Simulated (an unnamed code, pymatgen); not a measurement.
**What does LuBeSi₂ look like in a diffractometer?**

Space group Cmcm (no. 63), a = 3.7771 Å, b = 15.8109 Å, c = 4.0164 Å.

| site | atom | x | y | z |
| --- | --- | --- | --- | --- |
| 4c | Lu | 0 | 0.8963 | 3/4 |
| 4c | Si | 0 | 0.7477 | 1/4 |
| 4c | Si | 0 | 0.5372 | 3/4 |
| 4c | Be | 1/2 | 0.8259 | 1/4 |

The structure is made up (other elements in a known structure type) and was relaxed with DFT (PBEsol) in that symmetry; it need not be stable.

Q: Which lines appear with neutrons of λ = 1.909 Å between 0° and 80°, and how strong are they (lines of intensity 1 or more; isotropic B of 0.34 Å² (Lu), 0.66 Å² (Si) and 0.91 Å² (Be))?

| 2θ (°) | d (Å) | I | hkl |
| --- | --- | --- | --- |
| 13.870 | 7.9054 | 15.1 | 020 |
| 27.948 | 3.9527 | 2.0 | 040 |
| 30.118 | 3.6738 | 2.5 | 110 |
| 36.227 | 3.0701 | 1.9 | 130 |
| 39.608 | 2.8173 | 23.4 | 041 |
| 41.233 | 2.7108 | 51.4 | 111 |
| 46.074 | 2.4391 | 100.0 | 131 |
| 46.366 | 2.4246 | 66.2 | 150 |
| 51.344 | 2.2033 | 31.6 | 061 |
| 54.753 | 2.0757 | 21.4 | 151 |
| 56.757 | 2.0082 | 60.0 | 002 |
| 58.733 | 1.9464 | 1.8 | 022 |
| 60.717 | 1.8886 | 53.5 | 200 |
| 62.615 | 1.8369 | 1.6 | 220 |
| 65.131 | 1.7733 | 43.1 | 081 |
| 65.595 | 1.7621 | 1.0 | 112 |
| 66.286 | 1.7458 | 24.3 | 171 |
| 73.628 | 1.5929 | 34.0 | 190 |
| 74.957 | 1.5687 | 15.5 | 241 |
| 76.217 | 1.5466 | 58.5 | 152 |

The strongest lines are 131 at 46.07°, 150 at 46.37° and 002 at 56.76°. These are simulated lines (pymatgen; kinematic powder neutron diffraction, constant wavelength, bound coherent scattering lengths of natural elements, Lorentz factor 1/(sin² θ cos θ), nuclear scattering alone).

Intensity goes as |F|² × multiplicity × Lorentz factor, with F = Σ b exp(−B s²) × Σ exp 2πi(hx + ky + lz) over the elements, s = sin θ/λ (b in fm):

| hkl | s (Å⁻¹) | Lu: b·T × phase sum | Si: b·T × phase sum | Be: b·T × phase sum | abs F | m | L | I |
| --- | --- | --- | --- | --- | --- | --- | --- | --- |
| 131 | 0.205 | 7.11 × (-3.71) | 4.04 × (-6.58) | 7.50 × (0.56) | 48.7 | 8 | 7.1 | 100.0 |
| 020 | 0.063 | 7.20 × (1.06) | 4.14 × (-0.43) | 7.76 × (-2.32) | 12.1 | 2 | 69.1 | 15.1 |
| 002 | 0.249 | 7.06 × (-4.00) | 3.98 × (-8.00) | 7.36 × (-4.00) | 89.6 | 2 | 5.0 | 60.0 |

For 131, |F| is 54 % of what all atoms in phase would give; for 020 it is 13 %.

Run times and hardware (LuBeSi2), all on 4 threads of Intel Xeon Platinum 8581C at 2.30GHz (Emerald Rapids), shared host:

| program | run | level | atoms | k-mesh | cutoff | wall time |
| --- | --- | --- | --- | --- | --- | --- |
| pymatgen | neutron powder pattern | – | – | – | – | 0.95 s |
| unnamed code | cell relaxation | PBEsol | 8 | 7×7×7 | 420 eV | 23 s |

[A formula made up here can match a known compound.]
